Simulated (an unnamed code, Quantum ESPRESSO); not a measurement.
# 1T-SiS2, 1 layer in an electric field, part 4 of 6

How does 1T-SiS2, 1 layer respond to a gate-like field without added charge?

Quantum ESPRESSO 7.5; plane-wave DFT, PBEsol, GBRV ultrasoft pseudopotentials; geometry and cross-check by the unnamed code with PAW datasets.

So far. Step 6 (SCF with pw.x: field 0.1 V/Å): The dipole goes from -0.0000 to 0.0239 e Å, 0.2392 e Å per V/Å. Step 7 (Potential by pp.x): The slope in the vacuum is 0.100 eV/Å for an applied 0.10 V/Å, as it should be.

## Step 8: Ground state: field 0.2 V/Å

Contents of f2.in:

```
&control
  prefix = 'f2'
  outdir = './out'
  pseudo_dir = './pseudo'
  calculation = 'scf'
  tprnfor = .true.
  tefield = .true.
  dipfield = .true.
/
&system
  ibrav = 0
  nat = 3
  ntyp = 2
  ecutwfc = 40
  ecutrho = 200
  occupations = 'smearing'
  smearing = 'fd'
  degauss = 0.004
  edir = 3
  emaxpos = 0.97
  eopreg = 0.04
  eamp = 0.00388938
/
&electrons
  conv_thr = 1e-09
  mixing_beta = 0.4
  electron_maxstep = 120
  mixing_mode = 'plain'
  startingpot = 'file'
/
ATOMIC_SPECIES
  S   32.0600  s_pbesol_v1.4.uspp.F.UPF
  Si  28.0850  si_pbesol_v1.uspp.F.UPF
CELL_PARAMETERS angstrom
  3.29997750941526 0.00000000000000 0.00000000000000
  -1.64998875470763 2.85786435507092 -0.00000000000000
  0.00000000000000 -0.00000000000000 18.78885438200000
ATOMIC_POSITIONS crystal
  S   0.666666666667 0.333333333333 0.429540615347
  Si  -0.000000000000 0.000000000000 0.499999970575
  S   0.333333333333 0.666666666667 0.570459414078
K_POINTS automatic
  12 12 1 0 0 0
```

The run is started by

```sh
$ cp -r out/f0.save out/f2.save
$ OMP_NUM_THREADS=1 mpirun -n 2 pw.x -nk 2 -in f2.in > f2.out
```

Output:

```text
[banner, memory and clock lines left out]
Program PWSCF v.7.5 starts
[...]
number of electrons       =        16.00
     number of Kohn-Sham states=           12
     kinetic-energy cutoff     =      40.0000  Ry
     charge density cutoff     =     200.0000  Ry
[...]
number of k points=    74  Fermi-Dirac smearing, width (Ry)=  0.0040
[...]
Dense  grid:    56961 G-vectors     FFT dimensions: (  30,  30, 160)
[...]
The initial density is read from file :
[...]
negative rho (up, down):  3.805E-04 0.000E+00
[...]
Starting wfcs are   12 randomized atomic wfcs
[...]
negative rho (up, down):  3.798E-04 0.000E+00
[...]
estimated scf accuracy    <       0.01500826 Ry
[...]
negative rho (up, down):  3.803E-04 0.000E+00
[...]
estimated scf accuracy    <       0.05867834 Ry
[...]
negative rho (up, down):  3.800E-04 0.000E+00
[...]
estimated scf accuracy    <       0.00021687 Ry
[...]
negative rho (up, down):  3.801E-04 0.000E+00
[...]
estimated scf accuracy    <       0.00011795 Ry
[...]
negative rho (up, down):  3.804E-04 0.000E+00
[...]
estimated scf accuracy    <       0.00000269 Ry
[...]
negative rho (up, down):  3.804E-04 0.000E+00
[...]
estimated scf accuracy    <       0.00000010 Ry
[...]
negative rho (up, down):  3.804E-04 0.000E+00
[...]
estimated scf accuracy    <       0.00000003 Ry
[...]
negative rho (up, down):  3.802E-04 0.000E+00
[...]
Computed dipole along edir(3) :
        Dipole                0.0904 Ry au,          0.2298 Debye
        Dipole field          0.0009 Ry au,
        E field amplitude [Ha a.u.]:  3.8894E-03
        Potential amp.        0.2004 Ry
        Total length         34.0856 bohr
[...]
the Fermi energy is    -1.9193 ev
!    total energy              =     -57.72197720 Ry
     estimated scf accuracy    <          8.6E-10 Ry
     smearing contrib. (-TS)   =      -0.00000004 Ry
     internal energy E=F+TS    =     -57.72197716 Ry
[...]
one-electron contribution =    -322.37427719 Ry
     hartree contribution      =     164.31928732 Ry
     xc contribution           =     -21.10078816 Ry
     ewald contribution        =     121.43441814 Ry
     electric field correction =      -0.00061727 Ry
     convergence has been achieved in   8 iterations
     negative rho (up, down):  3.802E-04 0.000E+00
[...]
Total force =     0.009808     Total SCF correction =     0.000080
[...]
```

This step gave:

```
free energy                          : -785.3475 eV
Fermi energy                         : -1.919 eV
dipole along the normal              : 0.04784 e·Å
valence top, on the run's zero       : -2.610 eV
conduction bottom, on the run's zero : -1.285 eV
```

The dipole goes from -0.0000 to 0.0478 e Å, 0.2392 e Å per V/Å.

## Step 9: Electrostatic potential

Contents of f2.pot.in:

```
&inputpp
  prefix = 'f2'
  outdir = './out'
  filplot = 'f2.pot.dat'
  plot_num = 11
/
```

The run is started by

```sh
$ OMP_NUM_THREADS=1 mpirun -n 2 pp.x -in f2.pot.in > f2.pot.out
```

This step gave:

```
slope of the potential above                                          : 0.2000 eV/Å
upper vacuum line continued to the top atoms, over the valence top    : 6.305 eV
slope of the potential below                                          : 0.2000 eV/Å
lower vacuum line continued to the bottom atoms, over the valence top : 6.693 eV
```

The slope in the vacuum is 0.200 eV/Å for an applied 0.20 V/Å, as it should be.

## Step 10: Band structure: field 0.2 V/Å

Contents of f2.bands.in:

```
&control
  prefix = 'f2.bands'
  outdir = './out'
  pseudo_dir = './pseudo'
  calculation = 'bands'
  tefield = .true.
  dipfield = .true.
/
&system
  ibrav = 0
  nat = 3
  ntyp = 2
  ecutwfc = 40
  ecutrho = 200
  occupations = 'smearing'
  smearing = 'fd'
  degauss = 0.004
  edir = 3
  emaxpos = 0.97
  eopreg = 0.04
  eamp = 0.00388938
  nbnd = 14
/
&electrons
  conv_thr = 1e-07
  mixing_beta = 0.4
  electron_maxstep = 120
  mixing_mode = 'local-TF'
/
ATOMIC_SPECIES
  S   32.0600  s_pbesol_v1.4.uspp.F.UPF
  Si  28.0850  si_pbesol_v1.uspp.F.UPF
CELL_PARAMETERS angstrom
  3.29997750941526 0.00000000000000 0.00000000000000
  -1.64998875470763 2.85786435507092 -0.00000000000000
  0.00000000000000 -0.00000000000000 18.78885438200000
ATOMIC_POSITIONS crystal
  S   0.666666666667 0.333333333333 0.429540615347
  Si  -0.000000000000 0.000000000000 0.499999970575
  S   0.333333333333 0.666666666667 0.570459414078
K_POINTS crystal_b
4
  0.0000000000 0.0000000000 0.0000000000 14
  0.5000000000 0.0000000000 0.0000000000 14
  0.3333333333 0.3333333333 0.0000000000 14
  0.0000000000 0.0000000000 0.0000000000 1
```

The run is started by

```sh
$ cp -r out/f2.save out/f2.bands.save
$ cp out/f2.xml out/f2.bands.xml
$ OMP_NUM_THREADS=1 mpirun -n 2 pw.x -nk 2 -in f2.bands.in > f2.bands.out
```

Output:

```text
[banner, memory and clock lines left out]
Program PWSCF v.7.5 starts
[citation notice left out]

[...]
bravais-lattice index     =            0
     lattice parameter (alat)  =       6.2361  a.u.
     unit-cell volume          =    1195.7751 (a.u.)^3
     number of atoms/cell      =            3
     number of atomic types    =            2
     number of electrons       =        16.00
     number of Kohn-Sham states=           14
     kinetic-energy cutoff     =      40.0000  Ry
     charge density cutoff     =     200.0000  Ry
     Exchange-correlation= SLA  PW   PSX  PSC
                           (   1   4  10   8   0   0   0)

[...]
PseudoPot. # 1 for S  read from file:
     ./pseudo/s_pbesol_v1.4.uspp.F.UPF
     Pseudo is Ultrasoft + core correction, Zval =  6.0
     Generated by new atomic code, or converted to UPF format
     Using radial grid of  907 points,  6 beta functions with:
                l(1) =   0
                l(2) =   0
                l(3) =   1
                l(4) =   1
                l(5) =   2
                l(6) =   2
     Q(r) pseudized with  8 coefficients,  rinner =    1.300   1.300   1.300
                                                       1.300   1.300

     PseudoPot. # 2 for Si read from file:
     ./pseudo/si_pbesol_v1.uspp.F.UPF
     Pseudo is Ultrasoft + core correction, Zval =  4.0
     Generated by new atomic code, or converted to UPF format
     Using radial grid of  899 points,  6 beta functions with:
                l(1) =   0
                l(2) =   0
                l(3) =   1
                l(4) =   1
                l(5) =   2
                l(6) =   2
     Q(r) pseudized with  8 coefficients,  rinner =    0.900   0.900   0.900
                                                       0.900   0.900

     atomic species   valence    mass     pseudopotential
     S                 6.00    32.06000     S ( 1.00)
     Si                4.00    28.08500     Si( 1.00)

     No symmetry found

[...]
number of k points=    43  Fermi-Dirac smearing, width (Ry)=  0.0040
[...]
Dense  grid:    56961 G-vectors     FFT dimensions: (  30,  30, 160)

     Smooth grid:    41051 G-vectors     FFT dimensions: (  25,  25, 144)

     The potential is recalculated from file :
     ./out/f2.bands.save/charge-density

     negative rho (up, down):  3.802E-04 0.000E+00

     Adding external electric field

     Computed dipole along edir(3) :
        Dipole                0.0904 Ry au,          0.2298 Debye
        Dipole field          0.0009 Ry au,

        E field amplitude [Ha a.u.]:  3.8894E-03
        Potential amp.        0.2004 Ry
        Total length         34.0856 bohr

     Starting wfcs are   12 randomized atomic wfcs +    2 random wfcs

     Band Structure Calculation
     Davidson diagonalization with overlap

     ethr =  6.25E-10,  avg # of iterations = 63.9

     End of band structure calculation

          k = 0.0000 0.0000 0.0000 (  5159 PWs)   bands (ev):

   -17.8095 -15.2037  -8.0201  -3.7239  -3.0457  -3.0457  -2.9737  -2.9737
     1.1847   1.8285   2.5489   2.5489   2.7988   3.7146

          k = 0.0357 0.0206 0.0000 (  5135 PWs)   bands (ev):

   -17.7905 -15.1903  -8.0106  -3.7277  -3.3365  -3.2405  -2.9312  -2.8205
     1.2780   1.9396   2.5144   2.5866   2.8432   3.7512

[...]
```

This step gave:

| Quantity | Value |
| --- | --- |
| valence top, on the run's zero | -2.595 eV |
| conduction bottom, on the run's zero | -1.284 eV |
| gap by band count | 1.311 eV |

Band numbers count within the set of bands kept for display. Electronic bands along the path, in eV, zero at the highest filled level of the SCF mesh; v1 is the highest filled band, c1 the lowest empty one:

```
  point     v4     v3     v2     v1    c1    c2    c3    c4
      Γ  -0.44  -0.44  -0.36  -0.36  3.79  4.44  5.16  5.16
halfway  -2.48  -2.17  -0.85  -0.16  2.79  5.48  6.10  6.51
      M  -2.96  -2.52  -1.03  -0.59  1.33  5.05  5.29  6.52
halfway  -4.26  -3.01  -1.24  -0.84  2.70  5.87  6.45  6.49
      K  -4.82  -4.33  -1.05  -1.02  3.12  6.48  6.52  7.82
halfway  -3.74  -1.70  -1.39  -0.51  3.63  5.54  6.31  6.80
      Γ  -0.44  -0.44  -0.36  -0.36  3.79  4.44  5.16  5.16
```

Upper empty bands that drop with the field can be states of the vacuum, held by the sawtooth; they depend on the cell's width.

Along this path the valence top lies between Γ and M and the conduction bottom at M.

## Step 11: SCF with pw.x: field -0.2 V/Å

f3.in is the input of step 8 with these lines changed:

```diff
@@ -1,3 +1,3 @@
 &control
-  prefix = 'f2'
+  prefix = 'f3'
   outdir = './out'
@@ -21,3 +21,3 @@
   eopreg = 0.04
-  eamp = 0.00388938
+  eamp = -0.00388938
 /
```

The run is started by

```sh
$ cp -r out/f0.save out/f3.save
$ OMP_NUM_THREADS=1 mpirun -n 2 pw.x -nk 2 -in f3.in > f3.out
```

Output:

```text
[banner, memory and clock lines left out]
Program PWSCF v.7.5 starts
[...]
number of electrons       =        16.00
     number of Kohn-Sham states=           12
     kinetic-energy cutoff     =      40.0000  Ry
     charge density cutoff     =     200.0000  Ry
[...]
number of k points=    74  Fermi-Dirac smearing, width (Ry)=  0.0040
[...]
Dense  grid:    56961 G-vectors     FFT dimensions: (  30,  30, 160)
[...]
The initial density is read from file :
[...]
negative rho (up, down):  3.805E-04 0.000E+00
[...]
Starting wfcs are   12 randomized atomic wfcs
[...]
negative rho (up, down):  3.798E-04 0.000E+00
[...]
estimated scf accuracy    <       0.01500909 Ry
[...]
negative rho (up, down):  3.803E-04 0.000E+00
[...]
estimated scf accuracy    <       0.05877450 Ry
[...]
negative rho (up, down):  3.800E-04 0.000E+00
[...]
estimated scf accuracy    <       0.00021846 Ry
[...]
negative rho (up, down):  3.801E-04 0.000E+00
[...]
estimated scf accuracy    <       0.00011995 Ry
[...]
negative rho (up, down):  3.804E-04 0.000E+00
[...]
estimated scf accuracy    <       0.00000266 Ry
[...]
negative rho (up, down):  3.804E-04 0.000E+00
[...]
estimated scf accuracy    <       0.00000013 Ry
[...]
negative rho (up, down):  3.804E-04 0.000E+00
[...]
estimated scf accuracy    <       0.00000003 Ry
[...]
negative rho (up, down):  3.803E-04 0.000E+00
[...]
estimated scf accuracy    <          1.0E-09 Ry
[...]
negative rho (up, down):  3.802E-04 0.000E+00
[...]
Computed dipole along edir(3) :
        Dipole               -0.0902 Ry au,         -0.2294 Debye
        Dipole field         -0.0009 Ry au,
        E field amplitude [Ha a.u.]: -3.8894E-03
        Potential amp.       -0.2005 Ry
        Total length         34.0856 bohr
[...]
the Fermi energy is    -1.9760 ev
!    total energy              =     -57.72197722 Ry
     estimated scf accuracy    <          4.7E-10 Ry
     smearing contrib. (-TS)   =      -0.00000004 Ry
     internal energy E=F+TS    =     -57.72197718 Ry
[...]
one-electron contribution =    -322.37420734 Ry
     hartree contribution      =     164.31921698 Ry
     xc contribution           =     -21.10078860 Ry
     ewald contribution        =     121.43441814 Ry
     electric field correction =      -0.00061635 Ry
     convergence has been achieved in   9 iterations
     negative rho (up, down):  3.802E-04 0.000E+00
[...]
Total force =     0.009806     Total SCF correction =     0.000070
[...]
```

This step gave:

```
Fermi energy                         : -1.976 eV
dipole along the normal              : -0.04776 e·Å
valence top, on the run's zero       : -2.666 eV
conduction bottom, on the run's zero : -1.341 eV
gap by band count                    : 1.325 eV
```

The dipole goes from -0.0000 to -0.0478 e Å, 0.2388 e Å per V/Å.

## Step 12: Electrostatic potential

Contents of f3.pot.in:

```
&inputpp
  prefix = 'f3'
  outdir = './out'
  filplot = 'f3.pot.dat'
  plot_num = 11
/
```

The run is started by

```sh
$ OMP_NUM_THREADS=1 mpirun -n 2 pp.x -in f3.pot.in > f3.pot.out
```

Read from the output:

| Property | Result |
| --- | --- |
| slope of the potential above | -0.2000 eV/Å |
| upper vacuum line continued to the top atoms, over the valence top | 6.692 eV |
| slope of the potential below | -0.2000 eV/Å |
| lower vacuum line continued to the bottom atoms, over the valence top | 6.305 eV |

The slope in the vacuum is -0.200 eV/Å for an applied -0.20 V/Å, as it should be.

Each curve counts from the valence top of its own run.

The potential energy (potential at 0 V/Å) oscillates, so the rows of the table below give means over windows of 1 Å about each position, cut where the curve ends. Its maxima inside the range that stand out by 2 % of the span (Å: eV): 8.7: -6.25, 10.1: -6.25. Its minima: 8.1: -12.1, 9.4: -10.8, 10.7: -12.1.

The runs together. The potential energy by z; means over each step:

| z (Å) | potential at 0 V/Å (eV) | potential at 0.1 V/Å (eV) | potential at 0.2 V/Å (eV) | potential at -0.2 V/Å (eV) |
| --- | --- | --- | --- | --- |
| 0 | 6.50 | 5.89 | 5.28 | 7.72 |
| 1 | 6.50 | 5.89 | 5.28 | 7.72 |
| 2 | 6.50 | 5.99 | 5.48 | 7.52 |
| 3 | 6.50 | 6.09 | 5.68 | 7.32 |
| 4 | 6.50 | 6.19 | 5.88 | 7.12 |
| 5 | 6.49 | 6.28 | 6.07 | 6.92 |
| 6 | 6.39 | 6.28 | 6.16 | 6.62 |
| 7 | 4.02 | 3.98 | 3.94 | 4.10 |
| 8 | -8.94 | -8.95 | -8.96 | -8.92 |
| 9 | -8.44 | -8.44 | -8.45 | -8.43 |
| 10 | -8.23 | -8.22 | -8.21 | -8.24 |
| 11 | -6.79 | -6.78 | -6.77 | -6.82 |
| 12 | 5.21 | 5.27 | 5.32 | 5.11 |
| 13 | 6.44 | 6.58 | 6.71 | 6.18 |
| 14 | 6.49 | 6.73 | 6.96 | 6.03 |
| 15 | 6.50 | 6.83 | 7.16 | 5.84 |
| 16 | 6.50 | 6.93 | 7.36 | 5.64 |
| 17 | 6.50 | 7.03 | 7.56 | 5.44 |
| 18 | 6.50 | 7.05 | 7.61 | 5.39 |

## Step 13: Bands along a path: field -0.2 V/Å

f3.bands.in is the input of step 10 with these lines changed:

```diff
@@ -1,3 +1,3 @@
 &control
-  prefix = 'f2.bands'
+  prefix = 'f3.bands'
   outdir = './out'
@@ -20,3 +20,3 @@
   eopreg = 0.04
-  eamp = 0.00388938
+  eamp = -0.00388938
   nbnd = 14
```

The run is started by

```sh
$ cp -r out/f3.save out/f3.bands.save
$ cp out/f3.xml out/f3.bands.xml
$ OMP_NUM_THREADS=1 mpirun -n 2 pw.x -nk 2 -in f3.bands.in > f3.bands.out
```

Output:

```text
[banner, memory and clock lines left out]
Program PWSCF v.7.5 starts
[citation notice left out]

[...]
bravais-lattice index     =            0
     lattice parameter (alat)  =       6.2361  a.u.
     unit-cell volume          =    1195.7751 (a.u.)^3
     number of atoms/cell      =            3
     number of atomic types    =            2
     number of electrons       =        16.00
     number of Kohn-Sham states=           14
     kinetic-energy cutoff     =      40.0000  Ry
     charge density cutoff     =     200.0000  Ry
     Exchange-correlation= SLA  PW   PSX  PSC
                           (   1   4  10   8   0   0   0)

[...]
PseudoPot. # 1 for S  read from file:
     ./pseudo/s_pbesol_v1.4.uspp.F.UPF
     Pseudo is Ultrasoft + core correction, Zval =  6.0
     Generated by new atomic code, or converted to UPF format
     Using radial grid of  907 points,  6 beta functions with:
                l(1) =   0
                l(2) =   0
                l(3) =   1
                l(4) =   1
                l(5) =   2
                l(6) =   2
     Q(r) pseudized with  8 coefficients,  rinner =    1.300   1.300   1.300
                                                       1.300   1.300

     PseudoPot. # 2 for Si read from file:
     ./pseudo/si_pbesol_v1.uspp.F.UPF
     Pseudo is Ultrasoft + core correction, Zval =  4.0
     Generated by new atomic code, or converted to UPF format
     Using radial grid of  899 points,  6 beta functions with:
                l(1) =   0
                l(2) =   0
                l(3) =   1
                l(4) =   1
                l(5) =   2
                l(6) =   2
     Q(r) pseudized with  8 coefficients,  rinner =    0.900   0.900   0.900
                                                       0.900   0.900

     atomic species   valence    mass     pseudopotential
     S                 6.00    32.06000     S ( 1.00)
     Si                4.00    28.08500     Si( 1.00)

     No symmetry found

[...]
number of k points=    43  Fermi-Dirac smearing, width (Ry)=  0.0040
[...]
Dense  grid:    56961 G-vectors     FFT dimensions: (  30,  30, 160)

     Smooth grid:    41051 G-vectors     FFT dimensions: (  25,  25, 144)

     The potential is recalculated from file :
     ./out/f3.bands.save/charge-density

     negative rho (up, down):  3.802E-04 0.000E+00

     Adding external electric field

     Computed dipole along edir(3) :
        Dipole               -0.0902 Ry au,         -0.2294 Debye
        Dipole field         -0.0009 Ry au,

        E field amplitude [Ha a.u.]: -3.8894E-03
        Potential amp.       -0.2005 Ry
        Total length         34.0856 bohr

     Starting wfcs are   12 randomized atomic wfcs +    2 random wfcs

     Band Structure Calculation
     Davidson diagonalization with overlap
     c_bands:  1 eigenvalues not converged

     ethr =  6.25E-10,  avg # of iterations = 65.8

     End of band structure calculation

          k = 0.0000 0.0000 0.0000 (  5159 PWs)   bands (ev):

   -17.8664 -15.2606  -8.0769  -3.7808  -3.1028  -3.1028  -3.0303  -3.0303
     1.1278   1.7717   2.4920   2.4920   2.7836   3.7405

          k = 0.0357 0.0206 0.0000 (  5135 PWs)   bands (ev):

   -17.8474 -15.2471  -8.0675  -3.7846  -3.3934  -3.2974  -2.9881  -2.8773
     1.2211   1.8827   2.4585   2.5297   2.8281   3.7793

[...]
```

Numbers from this step:

```
valence top, on the run's zero : -2.652 eV
gap by band count              : 1.311 eV
```

Band numbers count within the set of bands kept for display. Electronic bands along the path, in eV, zero at the highest filled level of the SCF mesh; v1 is the highest filled band, c1 the lowest empty one:

| point | v4 | v3 | v2 | v1 | c1 | c2 | c3 | c4 |
| --- | --- | --- | --- | --- | --- | --- | --- | --- |
| Γ | -0.44 | -0.44 | -0.36 | -0.36 | 3.79 | 4.44 | 5.16 | 5.16 |
| halfway | -2.48 | -2.17 | -0.85 | -0.16 | 2.79 | 5.48 | 6.10 | 6.51 |
| M | -2.96 | -2.52 | -1.03 | -0.59 | 1.33 | 5.05 | 5.29 | 6.52 |
| halfway | -4.26 | -3.01 | -1.24 | -0.84 | 2.70 | 5.87 | 6.45 | 6.49 |
| K | -4.82 | -4.33 | -1.05 | -1.02 | 3.12 | 6.48 | 6.52 | 7.82 |
| halfway | -3.74 | -1.70 | -1.39 | -0.51 | 3.63 | 5.54 | 6.31 | 6.81 |
| Γ | -0.44 | -0.44 | -0.36 | -0.36 | 3.79 | 4.44 | 5.16 | 5.16 |

Upper empty bands that drop with the field can be states of the vacuum, held by the sawtooth; they depend on the cell's width.

Along this path the valence top lies between Γ and M and the conduction bottom at M.

(Continued in part 5 of 6.)

[Logs are printed without paths, hosts, clocks, repeated set-up lines and the standing remarks that a program may print on its own settings, such as how far it seeks lower states.]

[Hosts, paths, dates, database ids (printed as entryN), source tags and the programs' standing remarks are cut or masked in the printed files.]

[Maps of the electrostatic potential energy from the unnamed code leave out the sawtooth potential of an applied field or a dipole correction, so their vacuum need not be flat; planar profiles and work functions include it.]
